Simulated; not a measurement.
# Current across vacuum gaps: Ru(0001) / 4.75 Å vacuum / Ru(0001) and others

Aim: how fast does the conductance fall with the vacuum gap, starting from Ru(0001) / 4.75 Å vacuum / Ru(0001)?

Program: an electronic-structure code. Level of theory: plane-wave DFT, LDA, PAW files; density and current solved under bias between two reservoirs (Landauer), atoms on ideal sites; PAW set soft_1. Results are calculated unless marked as measured.

## 1. The starting structure

The cell holds 24 atoms: 24 Ru. Its edges and angles: a = 2.706 Å, b = 2.706 Å, c = 65.851 Å, α = 90.0°, β = 90.0°, γ = 120.0°. It derives from Ru. Regions: left lead, 12 atoms (12 Ru); right lead, 12 atoms (12 Ru). Vacuum lies along c.

## 2. The sweep at 4.75 Å

The density is solved on a 8×8 mesh with one point along the slab's normal, since vacuum closes the cell; the transmission takes a finer 18×18 mesh, because tunnelling weighs small parts of the zone. The current is taken at 300 K, and the energy step of 0.036 eV resolves that Fermi function; the density is filled with the wider smearing of 0.1 eV, which the coarser mesh needs. The outer part of each lead acts as a reservoir.

input.yaml reads:

```yaml
crystal:
  lattice:
    - [2.7058, 0.0, 0.0]
    - [-1.3529, 2.3432915376, 0.0]
    - [0.0, 0.0, 65.8509]
  atoms:
    - { symbol: Ru, position: [0.3333333333, 0.6666666667, 0.1063007491] }
    - { symbol: Ru, position: [0.6666666667, 0.3333333333, 0.1388128332] }
    - { symbol: Ru, position: [0.3333333333, 0.6666666667, 0.1713249174] }
    - { symbol: Ru, position: [0.6666666667, 0.3333333333, 0.2038370015] }
    - { symbol: Ru, position: [0.3333333333, 0.6666666667, 0.2363490856] }
    - { symbol: Ru, position: [0.6666666667, 0.3333333333, 0.2688611697] }
    - { symbol: Ru, position: [0.3333333333, 0.6666666667, 0.3013732538] }
    - { symbol: Ru, position: [0.6666666667, 0.3333333333, 0.3338853379] }
    - { symbol: Ru, position: [0.3333333333, 0.6666666667, 0.3663974221] }
    - { symbol: Ru, position: [0.6666666667, 0.3333333333, 0.3989095062] }
    - { symbol: Ru, position: [0.3333333333, 0.6666666667, 0.4314215903] }
    - { symbol: Ru, position: [0.6666666667, 0.3333333333, 0.4639336744] }
    - { symbol: Ru, position: [0.6666666667, 0.3333333333, 0.5360663256] }
    - { symbol: Ru, position: [0.3333333333, 0.6666666667, 0.5685784097] }
    - { symbol: Ru, position: [0.6666666667, 0.3333333333, 0.6010904938] }
    - { symbol: Ru, position: [0.3333333333, 0.6666666667, 0.6336025779] }
    - { symbol: Ru, position: [0.6666666667, 0.3333333333, 0.6661146621] }
    - { symbol: Ru, position: [0.3333333333, 0.6666666667, 0.6986267462] }
    - { symbol: Ru, position: [0.6666666667, 0.3333333333, 0.7311388303] }
    - { symbol: Ru, position: [0.3333333333, 0.6666666667, 0.7636509144] }
    - { symbol: Ru, position: [0.6666666667, 0.3333333333, 0.7961629985] }
    - { symbol: Ru, position: [0.3333333333, 0.6666666667, 0.8286750826] }
    - { symbol: Ru, position: [0.6666666667, 0.3333333333, 0.8611871668] }
    - { symbol: Ru, position: [0.3333333333, 0.6666666667, 0.8936992509] }
kpoints:
  mp_grid: { grid: [8, 8, 1] }
hamiltonian:
  xc: lda
  pseudopotentials: { kind: paw, paw: { folder: soft_1 }, xc_functional: pbe }
scf:
  occupations: { method: fermi_dirac, width: 0.1 }
  max_iter: 80
output:
  current_voltage:
    leads: [[5, 7], [17, 19]]
    bias: [0.6]
    kmesh: [18, 18]
    de: 0.036
    electrode_ends: [11, 12]
  write_potential: true
  write_density: true
  volumetric_format: npy
  elf: true
```

Run with:

```bash
$ dft run input.yaml --threads 4 --pin off --max-ram 15360MiB --backend cpu --events-out ev --progress --plain --runs-dir out
```

Numbers of over 12 decimals in the logs are rounded to 6 here.

Log:

```text
Engine: dft, aarch64-unknown-linux-gnu
Pseudopotentials: kind: paw
Pseudopotential: Ru, paw, valence charge 16, recommended cutoff 420 eV (normal), soft_1/Ru.paw
Functional definition: SPW92
  exchange = slater_x
  correlation = pw_c
Crystal: 24 atoms, lattice volume = 417.526 Å³
Basis set: ecut = 420 eV, 8255 PW (Γ)
Bands: 231, of which v1, the nominal top of the filled ones, is band 192 counted from 1 (191 counted from 0)
Symmetry: 12 space group operations
Space group: P-6m2 (ITA 187), of the structure as read, at distance tolerance 7.5e-5 Å
k-points: 10 of 64 (time reversal used)
Non-local potential: Ru, projectors of the file, l = 0: 3, l = 1: 2, l = 2: 2, l = 3: 1
PAW form: soft (Blöchl's): semilocal exchange-correlation on the pseudo side does not see the compensation charge
PAW frozen core: Ru, regenerated for the run's functional, and the local potential with it (the file was generated under x = pbe(κ = 0.804, μ = 0.219515), c = pbe(β = 0.066725))
PAW one-centre angular grid: Ru, 590 points (default); XC on 64 Gauss nodes
Initial density: superposition of atomic densities (neutral atoms: chi_scale 0, normalization atom)
Initial wavefunctions: pseudopotential atomic-orbital guess
Functional: x = slater, c = lda
SCF iter   1: F=—  HF=-138213.738776 eV  |F-HF|=—  |Δ(HF+E_count)|=         —  Δρ=1.15e-1  dr2=1.03e2  ethr=3.10e-3  ⟨swp⟩=7.0  Hψ=8887  notcnv=0  defer=12
preconditioner: auto → LDOS  [metal: Δε(μ)=0.041 eV  Ē_g=5.337 eV  σ=0.100 eV  W_gap=0.10  n_scr=86 (ndim 8)  ℏωp=25.2 eV  f_vac=0.191  D(μ)=17.21/eV (n_scr^D=122)  β→1.0]
SCF iter   2: F=—  HF=-138217.243617 eV  |F-HF|=—  |Δ(HF+E_count)|=    3.50e0  Δρ=1.28e-1  dr2=7.85e1  ethr=3.10e-3  ⟨swp⟩=4.0  Hψ=6418  notcnv=0  defer=19
SCF iter   3: F=—  HF=-138194.857202 eV  |F-HF|=—  |Δ(HF+E_count)|=    2.24e1  Δρ=9.18e-3  dr2=1.59e0  ethr=3.10e-3  ⟨swp⟩=3.0  Hψ=5685  notcnv=0  defer=22
SCF iter   4: F=—  HF=-138194.782425 eV  |F-HF|=—  |Δ(HF+E_count)|=   7.48e-2  Δρ=3.68e-3  dr2=1.32e-1  ethr=4.14e-4  ⟨swp⟩=2.1  Hψ=3774  notcnv=0  defer=22
SCF iter   5: F=—  HF=-138194.763208 eV  |F-HF|=—  |Δ(HF+E_count)|=   1.92e-2  Δρ=1.52e-3  dr2=2.36e-2  ethr=3.43e-5  ⟨swp⟩=2.8  Hψ=4130  notcnv=0  defer=22
SCF iter   6: F=—  HF=-138194.758137 eV  |F-HF|=—  |Δ(HF+E_count)|=   5.07e-3  Δρ=4.10e-4  dr2=1.08e-3  ethr=6.15e-6  ⟨swp⟩=2.6  Hψ=3686  notcnv=0  defer=22
SCF iter   7: F=—  HF=-138194.758022 eV  |F-HF|=—  |Δ(HF+E_count)|=   1.15e-4  Δρ=1.33e-4  dr2=3.29e-4  ethr=2.83e-7  ⟨swp⟩=2.8  Hψ=4165  notcnv=0  defer=22
SCF iter   8: F=—  HF=-138194.758004 eV  |F-HF|=—  |Δ(HF+E_count)|=   1.76e-5  Δρ=4.53e-5  dr2=3.34e-5  ethr=8.58e-8  ⟨swp⟩=2.0  Hψ=3285  notcnv=0  defer=22
SCF iter   9: F=—  HF=-138194.758426 eV  |F-HF|=—  |Δ(HF+E_count)|=   4.22e-4  Δρ=2.14e-5  dr2=9.39e-6  ethr=8.69e-9  ⟨swp⟩=2.7  Hψ=3777  notcnv=0  defer=22
SCF iter  10: F=—  HF=-138194.758426 eV  |F-HF|=—  |Δ(HF+E_count)|=   2.64e-8  Δρ=8.12e-6  dr2=6.62e-7  ethr=2.45e-9  ⟨swp⟩=2.1  Hψ=3346  notcnv=0  defer=22
SCF iter  11: F=—  HF=-138194.758426 eV  |F-HF|=—  |Δ(HF+E_count)|=   4.64e-8  Δρ=3.61e-6  dr2=1.60e-7  ethr=2.60e-11  ⟨swp⟩=8.9  Hψ=7461  notcnv=0
SCF iter  12: F=-138194.758426 eV  HF=-138194.758426 eV  |F-HF|=1.16e-8  |Δ(HF+E_count)|=   2.33e-9  Δρ=1.58e-6  dr2=2.31e-8  ethr=2.60e-11  ⟨swp⟩=2.0  Hψ=4005  notcnv=0
SCF 1 converged in 12 iterations: F = -138194.758426 eV  dr2 = 2.31e-8
  greatest PAW one-centre occupation: 1.000 electrons in one spin orbital (limit 2), on the Ru atom at site 14 (counted from 0), in its partial waves of l = 0
bias +0 V, iteration  1: dr2 2.83e-1 eV, mean Fermi level 16.7802 eV
bias +0 V, iteration  2: dr2 8.72e-3 eV, mean Fermi level 16.7831 eV
bias +0 V, iteration  3: dr2 1.67e-3 eV, mean Fermi level 16.7828 eV
bias +0 V, iteration  4: dr2 1.85e-4 eV, mean Fermi level 16.7834 eV
bias +0 V, iteration  5: dr2 7.47e-6 eV, mean Fermi level 16.7836 eV
bias +0 V, iteration  6: dr2 6.38e-7 eV, mean Fermi level 16.7836 eV
bias +0 V, iteration  7: dr2 6.34e-8 eV, mean Fermi level 16.7836 eV
bias +0.6 V, iteration  1: dr2 7.25e2 eV, mean Fermi level 16.8129 eV
bias +0.6 V, iteration  2: dr2 1.99e2 eV, mean Fermi level 16.7949 eV
bias +0.6 V, iteration  3: dr2 1.85e0 eV, mean Fermi level 16.7880 eV
bias +0.6 V, iteration  4: dr2 2.36e-1 eV, mean Fermi level 16.7871 eV
bias +0.6 V, iteration  5: dr2 5.26e-2 eV, mean Fermi level 16.7879 eV
bias +0.6 V, iteration  6: dr2 5.60e-3 eV, mean Fermi level 16.7877 eV
bias +0.6 V, iteration  7: dr2 3.16e-4 eV, mean Fermi level 16.7875 eV
bias +0.6 V, iteration  8: dr2 1.03e-4 eV, mean Fermi level 16.7875 eV
bias +0.6 V, iteration  9: dr2 7.77e-6 eV, mean Fermi level 16.7874 eV
bias +0.6 V, iteration 10: dr2 6.47e-7 eV, mean Fermi level 16.7874 eV
bias +0.6 V, iteration 11: dr2 4.24e-8 eV, mean Fermi level 16.7874 eV
transmission: 167 of 1665 steps passed
transmission: 333 of 1665 steps passed
[...]
transmission: 1665 of 1665 steps passed
WARN: The output density's exchange-correlation potential varies sharply where the density is thin. Do not read a vacuum level from v_tot or v_xc, or from such a field of the output density. On a cell that repeats whose density bears no net charge and no dipole along the vacuum's axis use v_es (v_loc + v_h of the components); under efield.dipole_correction with no amplitude use v_es + v_field, which holds any externa [...]
SCF converged after 12 iterations
Free energy (F): -138194.758426 eV
Harris-Foulkes:  -138194.758426 eV  (|F-HF|=1.16e-8)
Internal energy: -138194.035194 eV  (E = F + TS)
E sigma→0 (E₀):  -138194.396810 eV
Entropy (-TS):   -0.723232 eV (-30.135 meV/atom)
Fermi energy:    16.773708 eV
--- Per-component energies (eV) ---
  E_band       = -3806.714015
  E_kinetic    = 11028.232868
  E_local      = -655581.752825  (includes V_loc(G=0)·N_el)
  E_nonlocal   = 10036.949254
  E_hartree    = 321393.191281
  E_xc         = -4052.129196
  E_vxc        = -5142.006980  (∫ρ·V_xc dr)
  E_paw        = -81163.401575  (= ΣΔE_a)
  E_vpaw       = -6934.480154  (= ΣTr[D̂ρ^β])
  E_aug_tail   = 0.012965  (compensation charges beyond the density's cutoff)
  E_ewald      = 260131.141608
  E_core_change = 13.720428  (= ΣΔE_core)
  E_smearing   = -0.723232  (= −TS)
  E_closure    = -0.000000  (closes the sum)
  Σ components = -138194.758426   (vs F -138194.758426, Δ=0.00e0)
--- Band table (eV; the first three rows and the last of 10) ---
  k-point 0: bands = [... 188 lower, 15.5777, 15.7723, 15.7723, 15.7724, 15.7724, 15.7844, 16.1096, 16.1096, ... 35 higher]
  k-point 1: bands = [... 188 lower, 15.3592, 15.3601, 15.4047, 15.4049, 15.5893, 15.6634, 15.6636, 15.7729, ... 35 higher]
  k-point 2: bands = [... 188 lower, 16.0561, 16.0562, 16.0907, 16.1531, 16.1675, 16.2246, 16.2930, 16.2931, ... 35 higher]
  k-point 9: bands = [... 188 lower, 17.3926, 17.4434, 17.4456, 17.4808, 17.7027, 17.7034, 17.7380, 17.7398, ... 35 higher]
--- Current–voltage curve ---
  leads      : [5, 7] from 7.00 to 30.55 and [17, 19] from 35.30 to 58.85 Å, reservoirs outside 21.99 and 43.86
  electrodes : end at 30.55 and 35.30 Å
  density    : 408 bands, filled at a thermal energy of 1.000e-1 eV; current at 300 K
  bias (V)   current (A)   every other point   every other energy   edges, levels   drop (V)   electrons moved   misfit (meV)   iterations
        +0      0.0000e0            0.0000e0             0.0000e0        0.0000e0     +0.000            0.00e0           61.5   7
      +0.6     6.1043e-6           6.2697e-6            6.0956e-6       1.4269e-8     +0.520           6.69e-3           69.8   11
  At 0 V the conductance is 1.3550e-5 S, 2.1370e14 S/m².
```

Elapsed: 8 min, on 4 threads of Arm Neoverse V1, shared host; peak memory 4.4 GiB; 27 min of CPU time.

Numbers from this step:

- free energy: -138194.7584 eV
- energy at zero smearing: -138194.3968 eV
- Fermi energy: 16.77 eV
- conductance at 0 V: 2.14e14 S/m²
- conductance at 0 V per cell: 0.1749 G₀
- current at 0.6 V: 6.10e-6 A
- voltage drop at 0.6 V: 0.5204 V
- cell area: 6.340 Å²
- I/V at the lowest positive bias, per cell: 0.1313 G₀

Cell area 6.340 Å². Current through one cell, I against bias:

```csv
bias (V),"current through one cell, I (μA)"
0.000,0
0.600,6.10
```

Curves for up to five of the biases; the window between the two Fermi levels is ±V/2. Table of transmission per spin, zone mean by energy, zero at the mean Fermi level; read off at these points:

```csv
energy (eV),0 V,0.6 V
-0.576,-,0.112
-0.540,-,0.0823
-0.504,-,0.0709
-0.468,-,0.0982
-0.432,-,0.110
-0.360,-,0.152
-0.324,-,0.173
-0.288,0.144,0.168
-0.252,0.155,0.159
-0.216,0.167,0.149
-0.180,0.144,0.148
-0.144,0.148,0.149
-0.108,0.210,0.137
-0.072,0.195,0.114
-0.036,0.172,0.108
0.000,0.165,0.110
0.036,0.179,0.112
0.072,0.180,0.113
0.108,0.163,0.124
0.144,0.169,0.146
0.180,0.118,0.129
0.216,0.110,0.126
0.252,0.117,0.136
0.288,0.108,0.125
0.324,-,0.117
0.360,-,0.0965
0.432,-,0.0753
0.468,-,0.0612
0.504,-,0.0632
0.540,-,0.0846
0.576,-,0.0829
```

Open channels of the leads at 0 V, zone mean against energy, zero at the Fermi level:

```csv
energy (eV),channels left,channels right
-0.288,1.34,1.34
-0.252,1.34,1.34
-0.216,1.38,1.38
-0.180,1.41,1.41
-0.144,1.49,1.49
-0.108,1.45,1.45
-0.072,1.45,1.45
-0.036,1.43,1.43
0.000,1.41,1.41
0.036,1.41,1.41
0.072,1.41,1.41
0.108,1.41,1.41
0.144,1.40,1.40
0.180,1.28,1.28
0.216,1.28,1.28
0.252,1.30,1.30
0.288,1.30,1.30
```

Hartree potential energy less that at 0 V, planar mean, 0.6 V against z:

```csv
z (Å),"Hartree potential energy less that at 0 V, planar mean, 0.6 V (eV)"
0.0,0.00457
2.5,0.148
5.0,0.282
7.5,0.304
10.0,0.303
12.5,0.298
15.0,0.291
17.5,0.280
20.0,0.273
22.5,0.256
25.0,0.244
27.5,0.239
30.0,0.261
32.5,0.0502
35.0,-0.265
37.5,-0.250
40.0,-0.257
42.5,-0.262
45.0,-0.264
47.5,-0.271
50.0,-0.283
52.5,-0.290
55.0,-0.294
57.5,-0.296
60.0,-0.296
62.5,-0.187
65.0,-0.0443
```

Electrostatic potential energy in the ca plane at fractional y = 0.333, with atoms of Ru within 0.2 Å of it. With pseudopotentials it is smooth inside the atoms' cores, unlike the true potential.

Values in eV, 5 rows by 16 columns, each cell a mean:
```
-45   3  13  14 -34 -14  14  14 -15 -33  14  14  20  22  22  22
-72  -8  17  14 -59 -34  17  17 -36 -58  14  18  21  22  22  22
-42   4  12  14 -32 -13  13  13 -14 -31  14  12  20  22  22  22
  9  15  -5  10  10  13   2   2  13  10  10  -5  18  22  22  22
  9  15  -5  10  11  14   2   3  13  11  10  -4  18  22  22  22
```
Columns run along c (16.0 Å, from fractional 0.73 to 0.97 of the cell; values clipped at the 3rd and 97th percentile), rows up along a (2.7 Å). Atoms in or near the plane, at fractional coordinates: Ru at (0.73, 0.67), Ru at (0.80, 0.67), Ru at (0.86, 0.67).

Valence density in the ca plane at fractional y = 0.333, with atoms of Ru within 0.2 Å of it. It is the smooth field of the valence electrons, not physical close to the nuclei.

Ten even steps from '0' (0 e/Å³) to '9' (11 e/Å³), each cell a mean:
```
23200000000123200000000133100000000000000000
58520000000268510000000377410000000000000000
79720000000389610000000489510000000000000000
57510000000257410000000266300000000000000000
12100000000012100000000022100000000000000000
00000011000000000011000000000011000000000000
00000011100000000011000000000011000000000000
00000001000000000001000000000011000000000000
```
Columns run along c (16.0 Å, from fractional 0.73 to 0.97 of the cell), rows up along a (2.7 Å). Atoms in or near the plane, at fractional coordinates: Ru at (0.73, 0.67), Ru at (0.80, 0.67), Ru at (0.86, 0.67).

ELF in the ca plane at fractional y = 0.333, with atoms of Ru within 0.2 Å of it. It is the smooth field of the valence electrons, not physical close to the nuclei.

Values, 5 rows by 16 columns, each cell a mean:
```
0.54 0.33 0.26 0.28 0.49 0.40 0.28 0.27 0.40 0.49 0.27 0.27 0.26 0.10 0.01 0.00
0.57 0.37 0.30 0.29 0.54 0.46 0.30 0.29 0.47 0.54 0.29 0.32 0.31 0.11 0.01 0.00
0.53 0.33 0.27 0.28 0.48 0.40 0.28 0.28 0.40 0.48 0.27 0.28 0.25 0.10 0.01 0.00
0.29 0.26 0.36 0.27 0.29 0.28 0.31 0.31 0.28 0.28 0.28 0.37 0.19 0.08 0.01 0.00
0.29 0.26 0.35 0.27 0.29 0.28 0.31 0.30 0.28 0.28 0.28 0.37 0.18 0.08 0.01 0.00
```
Columns run along c (16.0 Å, from fractional 0.73 to 0.97 of the cell), rows up along a (2.7 Å). Atoms in or near the plane, at fractional coordinates: Ru at (0.73, 0.67), Ru at (0.80, 0.67), Ru at (0.86, 0.67).

I/V at 0.6 V is 0.1313 G0 per cell. The conductance at 0 V is 1.3 times that: the 0 V transmission averaged over ±0.3 eV is 0.16; the step from there to 0.13 is the change of the transmission under bias.

By hand: at 0.6 V the transmission averages 0.133 per spin between −V/2 and V/2, so I ≈ G0 T V = 7.748×10⁻⁵ S × 0.133 × 0.6 V = 6.2e-6 A, against 6.1e-6 A from the program's sum.

## 3. Gap of 6.5 Å, plane to plane

The electrodes are moved to 6.5 Å; the physical settings stay.

The cell differs from the one that the last finished run ended in (c 65.851 → 67.601 Å).

input.yaml reads:

```yaml
crystal:
  lattice:
    - [2.7058, 0.0, 0.0]
    - [-1.3529, 2.3432915376, 0.0]
    - [0.0, 0.0, 67.6009]
  atoms:
    - { symbol: Ru, position: [0.3333333333, 0.6666666667, 0.1035489172] }
    - { symbol: Ru, position: [0.6666666667, 0.3333333333, 0.1352193536] }
    - { symbol: Ru, position: [0.3333333333, 0.6666666667, 0.1668897899] }
    - { symbol: Ru, position: [0.6666666667, 0.3333333333, 0.1985602263] }
    - { symbol: Ru, position: [0.3333333333, 0.6666666667, 0.2302306626] }
    - { symbol: Ru, position: [0.6666666667, 0.3333333333, 0.2619010989] }
    - { symbol: Ru, position: [0.3333333333, 0.6666666667, 0.2935715353] }
    - { symbol: Ru, position: [0.6666666667, 0.3333333333, 0.3252419716] }
    - { symbol: Ru, position: [0.3333333333, 0.6666666667, 0.356912408] }
    - { symbol: Ru, position: [0.6666666667, 0.3333333333, 0.3885828443] }
    - { symbol: Ru, position: [0.3333333333, 0.6666666667, 0.4202532807] }
    - { symbol: Ru, position: [0.6666666667, 0.3333333333, 0.451923717] }
    - { symbol: Ru, position: [0.6666666667, 0.3333333333, 0.548076283] }
    - { symbol: Ru, position: [0.3333333333, 0.6666666667, 0.5797467193] }
    - { symbol: Ru, position: [0.6666666667, 0.3333333333, 0.6114171557] }
    - { symbol: Ru, position: [0.3333333333, 0.6666666667, 0.643087592] }
    - { symbol: Ru, position: [0.6666666667, 0.3333333333, 0.6747580284] }
    - { symbol: Ru, position: [0.3333333333, 0.6666666667, 0.7064284647] }
    - { symbol: Ru, position: [0.6666666667, 0.3333333333, 0.7380989011] }
    - { symbol: Ru, position: [0.3333333333, 0.6666666667, 0.7697693374] }
    - { symbol: Ru, position: [0.6666666667, 0.3333333333, 0.8014397737] }
    - { symbol: Ru, position: [0.3333333333, 0.6666666667, 0.8331102101] }
    - { symbol: Ru, position: [0.6666666667, 0.3333333333, 0.8647806464] }
    - { symbol: Ru, position: [0.3333333333, 0.6666666667, 0.8964510828] }
kpoints:
  mp_grid: { grid: [8, 8, 1] }
hamiltonian:
  xc: lda
  pseudopotentials: { kind: paw, paw: { folder: soft_1 }, xc_functional: pbe }
scf:
  occupations: { method: fermi_dirac, width: 0.1 }
  max_iter: 80
output:
  current_voltage:
    leads: [[5, 7], [17, 19]]
    bias: [0.6]
    kmesh: [18, 18]
    de: 0.036
    electrode_ends: [11, 12]
  write_potential: true
  write_density: true
  volumetric_format: npy
```

Log:

```text
[...]
Crystal: 24 atoms, lattice volume = 428.622 Å³
Basis set: ecut = 420 eV, 8499 PW (Γ)
Bands: 231, of which v1, the nominal top of the filled ones, is band 192 counted from 1 (191 counted from 0)
Symmetry: 12 space group operations
[...]
k-points: 10 of 64 (time reversal used)
[...]
k-point 9: bands = [... 188 lower, 16.8645, 16.8668, 16.8793, 16.8814, 17.1318, 17.1318, 17.1678, 17.1679, ... 35 higher]
--- Current–voltage curve ---
[...]
electrodes : end at 30.55 and 37.05 Å
  density    : 412 bands, filled at a thermal energy of 1.000e-1 eV; current at 300 K
[...]
+0.6     3.8905e-7           3.6042e-7            3.9742e-7      7.9387e-11     +0.597           6.52e-3           57.7   10
  At 0 V the conductance is 8.0528e-7 S, 1.2701e13 S/m².
[key lines of the parts left out:]
SCF converged after 12 iterations
Free energy (F): -138194.669338 eV
Fermi energy:    16.202101 eV
```

Wall time 8.1 min (4 threads); peak memory 4.3 GiB.

Numbers from this step:

* free energy: -138194.6693 eV
* energy at zero smearing: -138194.3047 eV
* Fermi energy: 16.20 eV
* conductance at 0 V: 1.27e13 S/m²
* conductance at 0 V per cell: 0.01039 G₀
* current at 0.6 V: 3.89e-7 A
* voltage drop at 0.6 V: 0.5968 V
* I/V at the lowest positive bias, per cell: 0.008369 G₀

Cell area 6.340 Å². Table of current through one cell, I by bias:

```csv
bias (V),"current through one cell, I (nA)"
0.000,0
0.600,389
```

I/V at 0.6 V is 0.008369 G0 per cell, against 0.1313 at 4.75 Å.

(Continued in part 2 of 2.)

[Logs are printed without paths, hosts, clocks, repeated set-up lines and the standing remarks that a program may print on its own settings, such as how far it seeks lower states.]

[Hosts, paths, dates, database ids (printed as entryN), source tags and the programs' standing remarks are cut or masked in the printed files.]
